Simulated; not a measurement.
# Scatterers in a linear Cu chain, part 5 of 6

Aim: how strongly do single defects scatter electrons in this chain?

DFT RPBE, plane waves, PAW; relaxation of a chain's period (the session's first sound run).

So far, conductance of the junction (G₀): step 5 (transmission, 13 atoms, spin collinear, defect one Cu replaced by Ru) 0.953; step 8 (transmission, 13 atoms, spin none, defect one Cu replaced by Zn) 0.995.

**10. Relaxation of the scattering region, 17 atoms, spin none, defect CCCC set into the chain**

This step: DFT RPBE, plane waves, PAW; relaxation of a junction in a chain, ends held.

System of this step: linear Cu chain, CCCC set into the chain. The cell holds 17 atoms: 13 Cu and 4 C. Cell: a = 7.500 Å, b = 7.500 Å, c = 35.782 Å, α = 90.0°, β = 90.0°, γ = 90.0°. Regions: held atoms, 7 atoms (7 Cu); free atoms, 10 atoms (6 Cu and 4 C). Vacuum lies along a and b. The structure's axis is c.

10 atoms at the defect are free to relax, while 7 stay where the perfect chain has them, so that the ends still repeat as a lead.

Contents of input.yaml:

```yaml
crystal:
  lattice:
    - [7.5, 0.0, 0.0]
    - [0.0, 7.5, 0.0]
    - [0.0, 0.0, 35.7819046627]
  atoms:
    - { symbol: Cu, position: [0.5, 0.5, 0.0] }
    - { symbol: Cu, position: [0.5, 0.5, 0.065514646] }
    - { symbol: Cu, position: [0.5, 0.5, 0.131029292] }
    - { symbol: Cu, position: [0.5, 0.5, 0.196543938] }
    - { symbol: Cu, position: [0.5, 0.5, 0.262058584] }
    - { symbol: Cu, position: [0.5, 0.5, 0.32757323] }
    - { symbol: Cu, position: [0.5, 0.5, 0.393087877] }
    - { symbol: Cu, position: [0.5, 0.5, 0.606912123] }
    - { symbol: Cu, position: [0.5, 0.5, 0.67242677] }
    - { symbol: Cu, position: [0.5, 0.5, 0.737941416] }
    - { symbol: Cu, position: [0.5, 0.5, 0.803456062] }
    - { symbol: Cu, position: [0.5, 0.5, 0.868970708] }
    - { symbol: Cu, position: [0.5, 0.5, 0.934485354] }
    - { symbol: C, position: [0.5, 0.5, 0.44831132] }
    - { symbol: C, position: [0.5, 0.5, 0.483804121] }
    - { symbol: C, position: [0.5, 0.5, 0.519296921] }
    - { symbol: C, position: [0.5, 0.5, 0.554789721] }
kpoints:
  mp_grid: { grid: [1, 1, 2] }
scf:
  occupations: { method: fermi_dirac, width: 0.05 }
hamiltonian:
  xc: rpbe
relax:
  constraints: [{ sites: [0, 1, 2, 3, 10, 11, 12] }]
  f_tol: 0.03
  max_steps: 40
```

The run is started by

```
> dft run input.yaml --threads 4 --pin off --max-ram 8192MiB --backend cpu --events-out ev --progress --plain --runs-dir out
```

Numbers of over 12 decimals in the logs are rounded to 6 here.

The program printed:

```text
[...]
Crystal: 17 atoms, lattice volume = 2012.732 Å³
Basis set: ecut = 420 eV, 39359 PW (Γ), exchange–correlation on 108×108×480 points (8 copies of the dense FFT grid, shifted against one another)
Bands: 158, of which v1, the nominal top of the filled ones, is band 132 counted from 1 (131 counted from 0)
Symmetry: 8 space group operations
[...]
k-points: 2
[...]
SCF iter   1: F=—  HF=-87177.050732 eV  |F-HF|=—  |Δ(HF+E_count)|=         —  Δρ=8.32e-3  dr2=1.17e1  ethr=1.77e-3  ⟨swp⟩=7.0  Hψ=1328  notcnv=0  defer=3
[...]
SCF iter  19: F=-87176.531289 eV  HF=-87176.531294 eV  |F-HF|=5.05e-6  |Δ(HF+E_count)|=   1.21e-6  Δρ=1.47e-5  dr2=5.90e-6  ethr=8.56e-9  ⟨swp⟩=3.0  Hψ=748  notcnv=0
smearing: bands 130 to 131 share 2.845 electrons (they would hold 3.000 with every lower band full and every higher one empty; bands counted from 0; each is filled to between 0.7008 and 0.7216 of a full level; at each k-point the levels lie within 1.5e-11 eV, against a smearing width of 0.0500 eV). The entropy term TS of this state is 0.2575 eV
SCF 1 converged in 19 iterations: F = -87176.531289 eV  dr2 = 5.90e-6
[...]
relax step   1: F+E_penalty+E_count = -87176.53128861 eV  Δ(F+E_penalty+E_count) = +0.000e0 eV  max|allowed force component| = 4.796e0 eV/Å  Δτ_max = 0.0000 Å  (19 SCF iters, dr2 threshold 2.25e-5 eV, accepted)
[...]
SCF iter  13: F=-87176.780812 eV  HF=-87176.780864 eV  |F-HF|=5.26e-5  |Δ(HF+E_count)|=   9.03e-6  Δρ=4.30e-5  dr2=5.28e-5  ethr=3.80e-8  ⟨swp⟩=2.5  Hψ=815  notcnv=0
[...]
SCF 2 converged in 13 iterations: F = -87176.780812 eV  dr2 = 5.28e-5
relax step   2: F+E_penalty+E_count = -87176.78081179 eV  Δ(F+E_penalty+E_count) = -2.495e-1 eV  max|allowed force component| = 1.522e0 eV/Å  Δτ_max = 0.0523 Å  (13 SCF iters, dr2 threshold 1.00e-4 eV, accepted)
[...]
SCF iter  14: F=-87176.852541 eV  HF=-87176.852608 eV  |F-HF|=6.76e-5  |Δ(HF+E_count)|=   1.59e-6  Δρ=3.80e-5  dr2=6.68e-5  ethr=3.80e-8  ⟨swp⟩=2.0  Hψ=855  notcnv=0
[...]
SCF 3 converged in 14 iterations: F = -87176.852541 eV  dr2 = 6.68e-5
[...]
relax step   3: F+E_penalty+E_count = -87176.85254069 eV  Δ(F+E_penalty+E_count) = -7.173e-2 eV  max|allowed force component| = 2.527e-1 eV/Å  Δτ_max = 0.0609 Å  (14 SCF iters, dr2 threshold 1.00e-4 eV, accepted)
[...]
relax step   4: F+E_penalty+E_count = -87176.85631733 eV  Δ(F+E_penalty+E_count) = -3.777e-3 eV  max|allowed force component| = 9.033e-3 eV/Å  Δτ_max = 0.0179 Å  (13 SCF iters, dr2 threshold 3.99e-6 eV, accepted)
[...]
SCF iter   8: F=-87176.856320 eV  HF=-87176.856320 eV  |F-HF|=1.29e-7  |Δ(HF+E_count)|=   8.63e-9  Δρ=9.76e-7  dr2=3.81e-8  ethr=3.80e-11  ⟨swp⟩=4.0  Hψ=892  notcnv=0
[...]
SCF 5 converged in 8 iterations: F = -87176.856320 eV  dr2 = 3.81e-8
relax step   5: F+E_penalty+E_count = -87176.85632022 eV  Δ(F+E_penalty+E_count) = -2.889e-6 eV  max|allowed force component| = 8.656e-3 eV/Å  Δτ_max = 0.0000 Å  (8 SCF iters, accepted)
SCF converged after 8 iterations
Free energy (F): -87176.856320 eV
[...]
Internal energy: -87176.609203 eV  (E = F + TS)
E sigma→0 (E₀):  -87176.732761 eV
Entropy (-TS):   -0.247118 eV (-14.536 meV/atom)
Fermi energy:    -3.445289 eV
[...]
--- Forces (eV/Å), atoms counted from 1 ---
  atom   1  Cu     0.00000000     0.00000000    -0.00003161
  atom   2  Cu    -0.00000000     0.00000000     0.00906368
  atom   3  Cu    -0.00000000     0.00000000    -0.01953768
  atom   4  Cu    -0.00000000     0.00000000     0.06694441
  atom   5  Cu     0.00000000     0.00000000     0.00070096
  atom   6  Cu     0.00000000     0.00000000    -0.00466623
  atom   7  Cu    -0.00000000     0.00000000    -0.00006804
  atom   8  Cu     0.00000000     0.00000000     0.00106011
  atom   9  Cu    -0.00000000     0.00000000     0.00331673
  atom  10  Cu     0.00000000     0.00000000    -0.00198269
  atom  11  Cu    -0.00000000     0.00000000    -0.06816578
  atom  12  Cu    -0.00000000     0.00000000     0.01941276
  atom  13  Cu     0.00000000     0.00000000    -0.00899925
  atom  14  C     -0.00000000     0.00000000     0.00632286
  atom  15  C     -0.00000000     0.00000000    -0.00178765
  atom  16  C      0.00000000     0.00000000     0.00715619
  atom  17  C      0.00000000     0.00000000    -0.00865604
  max |Σ_I F_I| component: 8.27e-5 eV/Å
--- Relaxed structure (5 steps of the walk, 5 accepted, 0 SCFs on fresh bases) ---
  F+E_penalty+E_count = -87176.85632022 eV   max|allowed force component| = 8.656e-3 eV/Å
  atoms:
    - { symbol: Cu, position: [0.5, 0.5, 0.0] }
    - { symbol: Cu, position: [0.5, 0.5, 0.065515] }
    - { symbol: Cu, position: [0.5, 0.5, 0.131029] }
    - { symbol: Cu, position: [0.5, 0.5, 0.196544] }
    - { symbol: Cu, position: [0.5, 0.5, 0.262338] }
    - { symbol: Cu, position: [0.5, 0.5, 0.328310] }
    - { symbol: Cu, position: [0.5, 0.5, 0.395303] }
    - { symbol: Cu, position: [0.5, 0.5, 0.604643] }
    - { symbol: Cu, position: [0.5, 0.5, 0.671665] }
    - { symbol: Cu, position: [0.5, 0.5, 0.737654] }
    - { symbol: Cu, position: [0.5, 0.5, 0.803456] }
    - { symbol: Cu, position: [0.5, 0.5, 0.868971] }
    - { symbol: Cu, position: [0.5, 0.5, 0.934485] }
    - { symbol: C, position: [0.5, 0.5, 0.446078] }
    - { symbol: C, position: [0.5, 0.5, 0.481238] }
    - { symbol: C, position: [0.5, 0.5, 0.518702] }
    - { symbol: C, position: [0.5, 0.5, 0.553864] }
```

Elapsed: 2.2 min, on 4 threads of Arm Neoverse N1, shared host; peak memory 3 GiB.

Step by step:

```csv
step,energy less that of the first step (eV),largest force component (eV/Å)
1,0.0000,4.7956
2,-0.2495,1.5218
3,-0.3213,0.2527
4,-0.3250,0.0090
5,-0.3250,0.0087
```

Forces are held to the 8 operations that the run works with; a distortion that breaks them can't arise in this run.

The atoms that moved most (Å):

```csv
atom,dx,dy,dz,length
C15,0.000,0.000,-0.092,0.092
Cu8,0.000,0.000,-0.081,0.081
C14,0.000,0.000,-0.080,0.080
Cu7,0.000,0.000,0.079,0.079
C17,0.000,0.000,-0.033,0.033
Cu9,0.000,0.000,-0.027,0.027
Cu6,0.000,0.000,0.026,0.026
C16,0.000,0.000,-0.021,0.021
```

The relaxed structure:

```cif
data_structure
_symmetry_space_group_name_H-M 'P 1'
_symmetry_Int_Tables_number 1
_cell_length_a 7.5000
_cell_length_b 7.5000
_cell_length_c 35.7819
_cell_angle_alpha 90.000
_cell_angle_beta 90.000
_cell_angle_gamma 90.000
_cell_volume 2012.73
loop_
_atom_site_label
_atom_site_type_symbol
_atom_site_fract_x
_atom_site_fract_y
_atom_site_fract_z
_atom_site_occupancy
Cu1 Cu 0.50000 0.50000 0.00000 1
Cu2 Cu 0.50000 0.50000 0.06551 1
Cu3 Cu 0.50000 0.50000 0.13103 1
Cu4 Cu 0.50000 0.50000 0.19654 1
Cu5 Cu 0.50000 0.50000 0.26234 1
Cu6 Cu 0.50000 0.50000 0.32831 1
Cu7 Cu 0.50000 0.50000 0.39530 1
Cu8 Cu 0.50000 0.50000 0.60464 1
Cu9 Cu 0.50000 0.50000 0.67167 1
Cu10 Cu 0.50000 0.50000 0.73765 1
Cu11 Cu 0.50000 0.50000 0.80346 1
Cu12 Cu 0.50000 0.50000 0.86897 1
Cu13 Cu 0.50000 0.50000 0.93449 1
C14 C 0.50000 0.50000 0.44608 1
C15 C 0.50000 0.50000 0.48124 1
C16 C 0.50000 0.50000 0.51870 1
C17 C 0.50000 0.50000 0.55386 1
```

This step gave:

| Property | Result |
| --- | --- |
| energy at zero smearing | -87176.7328 eV |

The largest force component on a free atom ends at 0.009 eV/Å, under the limit of 0.03. The first C ends nearest to C at 1.26 Å and Cu at 1.82 Å.

**11. Transmission between the leads, 17 atoms, spin none, defect CCCC set into the chain**

This step: DFT RPBE, plane waves, PAW; transmission of a junction in a chain.

The transmission is computed for this geometry in the same way.

Contents of input.yaml:

```yaml
crystal:
  lattice:
    - [7.5, 0.0, 0.0]
    - [0.0, 7.5, 0.0]
    - [0.0, 0.0, 35.7819046627]
  atoms:
    - { symbol: Cu, position: [0.5, 0.5, 0.0] }
    - { symbol: Cu, position: [0.5, 0.5, 0.065514646] }
    - { symbol: Cu, position: [0.5, 0.5, 0.131029292] }
    - { symbol: Cu, position: [0.5, 0.5, 0.196543938] }
    - { symbol: Cu, position: [0.5, 0.5, 0.2623383605] }
    - { symbol: Cu, position: [0.5, 0.5, 0.3283104176] }
    - { symbol: Cu, position: [0.5, 0.5, 0.3953028781] }
    - { symbol: Cu, position: [0.5, 0.5, 0.6046431478] }
    - { symbol: Cu, position: [0.5, 0.5, 0.6716651927] }
    - { symbol: Cu, position: [0.5, 0.5, 0.7376535326] }
    - { symbol: Cu, position: [0.5, 0.5, 0.803456062] }
    - { symbol: Cu, position: [0.5, 0.5, 0.868970708] }
    - { symbol: Cu, position: [0.5, 0.5, 0.934485354] }
    - { symbol: C, position: [0.5, 0.5, 0.4460775339] }
    - { symbol: C, position: [0.5, 0.5, 0.4812381957] }
    - { symbol: C, position: [0.5, 0.5, 0.518702109] }
    - { symbol: C, position: [0.5, 0.5, 0.553864393] }
kpoints:
  mp_grid: { grid: [1, 1, 4] }
scf:
  occupations: { method: fermi_dirac, width: 0.05 }
hamiltonian:
  xc: rpbe
output:
  transmission:
    e_range: [-2, 2]
    de: 0.035
    kmesh: [1, 1]
    reduced_basis: true
    leads: [[12, 0]]
  dos: { projected: true, e_range: [-4, 3] }
  write_potential: true
  write_density: true
  volumetric_format: npy
```

The program printed:

```text
[...]
Crystal: 17 atoms, lattice volume = 2012.732 Å³
Basis set: ecut = 420 eV, 39359 PW (Γ)
Bands: 158, of which v1, the nominal top of the filled ones, is band 132 counted from 1 (131 counted from 0)
Symmetry: 8 space group operations
[...]
k-points: 3 of 4 (time reversal used)
[...]
SCF iter   1: F=—  HF=-87177.468851 eV  |F-HF|=—  |Δ(HF+E_count)|=         —  Δρ=7.85e-3  dr2=1.14e1  ethr=1.77e-3  ⟨swp⟩=7.0  Hψ=2000  notcnv=0  defer=4
[...]
SCF iter  25: F=-87176.856603 eV  HF=-87176.856603 eV  |F-HF|=6.75e-8  |Δ(HF+E_count)|=   1.51e-8  Δρ=1.18e-6  dr2=5.63e-8  ethr=3.80e-11  ⟨swp⟩=10.7  Hψ=1624  notcnv=0
[...]
SCF 1 converged in 25 iterations: F = -87176.856603 eV  dr2 = 5.63e-8
[...]
transmission: 45 of 270 steps passed
transmission: 90 of 270 steps passed
[...]
transmission: 270 of 270 steps passed
[...]
SCF converged after 25 iterations
Free energy (F): -87176.856603 eV
[...]
Internal energy: -87176.609499 eV  (E = F + TS)
E sigma→0 (E₀):  -87176.733051 eV
Entropy (-TS):   -0.247104 eV (-14.536 meV/atom)
Fermi energy:    -3.445305 eV
[...]
--- Band table (eV) ---
  k-point 0: bands = [... 128 lower, -3.5920, -3.5920, -3.4941, -3.4941, -3.3752, -2.8757, -2.1890, -1.4259, ... 22 higher]
  k-point 1: bands = [... 128 lower, -3.5812, -3.5812, -3.4966, -3.4966, -3.3804, -2.8704, -2.1945, -1.4206, ... 22 higher]
  k-point 2: bands = [... 128 lower, -3.5719, -3.5719, -3.4995, -3.4995, -3.3856, -2.8651, -2.2000, -1.4153, ... 22 higher]
--- Transmission ---
  basis      : 497 plane waves across, 45 finite elements along
  points     : 1, standing for a mesh of 1 x 1
[...]
filled         : 89.0 meV over the level at which it is neutral
    channels       : 1.000000e0 a spin
[...]
junction   : crystal 0 to crystal 0, 0.47 to 33.91 Å
    transmission   : 2.227432e-3 a spin
[...]
conductance    : 9.7921e11 S/m² at 300 K (2.5214e12 on every other energy)
[...]
resistance     : 1.0141e0 Ω µm² beyond half of each lead's own
```

Elapsed: 2.9 min, on 4 threads; peak memory 3.5 GiB; 11 min of CPU time.

Numbers from this step:

```
energy at zero smearing                                      : -87176.7331 eV
transmission at the energy nearest the Fermi level, one spin : 0.002227
step of the lead's Hamiltonian                               : 51 meV
conductance of the junction                                  : 0.007109 G₀
```

The transmission, one spin by energy, zero at the Fermi level:

```csv
energy (eV),"transmission, one spin"
-2.000,0.00118
-1.895,0.00114
-1.790,0.00116
-1.685,0.00128
-1.615,0.0130
-1.510,0.734
-1.475,0.993
-1.405,0.838
-1.335,0.937
-1.300,0.928
-1.195,0.341
-1.090,0.152
-0.985,0.256
-0.915,0.399
-0.810,1.06
-0.775,1.07
-0.705,0.704
-0.600,0.340
-0.495,0.294
-0.390,0.278
-0.285,0.185
-0.215,0.193
-0.145,0.972
-0.110,0.00314
-0.005,0.00223
0.100,0.00159
0.205,0.00122
0.310,1.0e-3
0.415,8.6e-4
0.485,8.0e-4
0.590,7.4e-4
0.695,6.9e-4
0.800,6.6e-4
0.905,6.3e-4
1.010,6.0e-4
1.115,5.8e-4
1.185,5.7e-4
1.290,5.5e-4
1.395,5.3e-4
1.500,5.1e-4
1.605,4.9e-4
1.710,4.7e-4
1.815,4.5e-4
1.885,4.4e-4
```

Open channels of the lead, one spin against energy, zero at the Fermi level:

```csv
energy (eV),"open channels of the lead, one spin"
-2.000,1
-1.895,1
-1.790,1
-1.685,1
-1.615,3
-1.510,3
-1.405,3
-1.300,3
-1.195,3
-1.090,3
-0.985,4
-0.915,4
-0.810,6
-0.705,6
-0.600,6
-0.495,4
-0.390,4
-0.285,4
-0.215,4
-0.110,1
-0.005,1
0.100,1
0.205,1
0.310,1
0.415,1
0.485,1
0.590,1
0.695,1
0.800,1
0.905,1
1.010,1
1.115,1
1.185,1
1.290,1
1.395,1
1.500,1
1.605,1
1.710,1
1.815,1
1.885,1
```

Projected DOS an atom over height of the atomic layer and energy from the Fermi level.  broadened by a Gaussian of 0.15 eV, since few k-points sample the long cell.

Ten even steps from '0' (0.0 states/eV) to '9' (13.0 states/eV), each cell a mean:
```
00000000000000000
00000000000000000
00000000000000000
00000000000000000
00000000000000000
00000000000000000
23241111001111423
46484500000054846
88877910000197788
65647650000567465
32323390000923232
22223240000423222
21111120000211111
00000120000210000
00000010000100000
00000000000000000
00000000000000000
00000000000000000
00000001221000000
00000000000000000
00000000000000000
00000000000000000
```
Columns: height of the atomic layer (Å) from 0 to 33.4 (not evenly spaced); rows upwards: energy from the Fermi level (eV) from -3.98 to 1.47.

The conductance is 0.00711 G₀, with 1 channel a spin open in the lead; the transmission at the nearest energy alone would give 0.00223 G₀, so T(E) varies within the thermal window. The lead's Hamiltonian steps by 51.0 meV, which the program calls too much for a lead. The largest term of the program's error estimate is over 1000 %.

(Continued in part 6 of 6.)

[Logs are printed without paths, hosts, clocks, repeated set-up lines and the standing remarks that a program may print on its own settings, such as how far it seeks lower states.]

[Hosts, paths, dates, database ids (printed as entryN), source tags and the programs' standing remarks are cut or masked in the printed files.]
